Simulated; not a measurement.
Consider HfSSe/HfSSe (1T bilayer).

The cell holds 6 atoms: 2 Hf, 2 S and 2 Se. Its edges and angles: a = 3.675 Å, b = 3.675 Å, c = 41.100 Å, α = 90.0°, β = 90.0°, γ = 120.0°. Regions: layer 1 (HfSSe), 3 atoms (1 Hf, 1 S and 1 Se); layer 2 (HfSSe), 3 atoms (1 Hf, 1 S and 1 Se). Vacuum lies along c.

```xyz
6
Lattice="3.6754 0.0000 0.0000 -1.8377 3.1830 0.0000 0.0000 0.0000 41.1000" Properties=species:S:1:pos:R:3
Hf    0.0000    0.0000   17.7092
S     0.0000    2.1220   19.1069
Se    1.8377    1.0610   16.0775
Hf    0.0000    0.0000   23.3908
S     1.8377    1.0610   21.9931
Se    0.0000    2.1220   25.0225
```

The structure was relaxed with PBE-D3(BJ). The runs that relaxed it are not among those shown. Spin-orbit coupling is left out unless a run names it.

Gaps computed with an electronic-structure code without a self-energy: PBE 0.66 eV.

Question: Estimate the G0W0@PBE gap with 6×6×1 mesh, 709 empty bands, screening to 75 eV, PAW set soft_1 files.

About 1.46 eV: on its mesh the run moves the gap from 0.66 eV by +0.81 eV. Bands and cutoff are finite, so the gap is not at the basis limit. The miss can reach some tenths of an eV and take either sign; the mesh is an error of its own. The mesh in the plane is coarse for a sheet; gap and any exciton binding can still move on denser ones. The many-body steps are scalar-relativistic: spin-orbit coupling is not in them.

What the underlying runs cost (PBE, HfSeS, 6 atoms, k-mesh 6×6×1, cutoff 420 eV), all on 4 threads of Arm Neoverse V1, shared host:

| run | empty bands | screening cutoff | frequencies | wall time |
| --- | --- | --- | --- | --- |
| SCF and bands | – | – | – | 9.1 s |
| G0W0 | 709 | 75 eV | contour deformation | 12 min |

[Paths, hosts, dates, memory and timing lines, banners, echoed tables and standing remarks are left out of the program output.]

[Logs are printed without paths, hosts, clocks, repeated set-up lines and the standing remarks that a program may print on its own settings, such as how far it seeks lower states.]

[Runs of the session that timed out or met a known fault of the program may be left out.]

[Cells called generated may have been cut or substituted from an entry of the Crystallography Open Database or the Materials Project.]

[Hosts, paths, dates, database ids (printed as entryN), source tags and the programs' standing remarks are cut or masked in the printed files.]
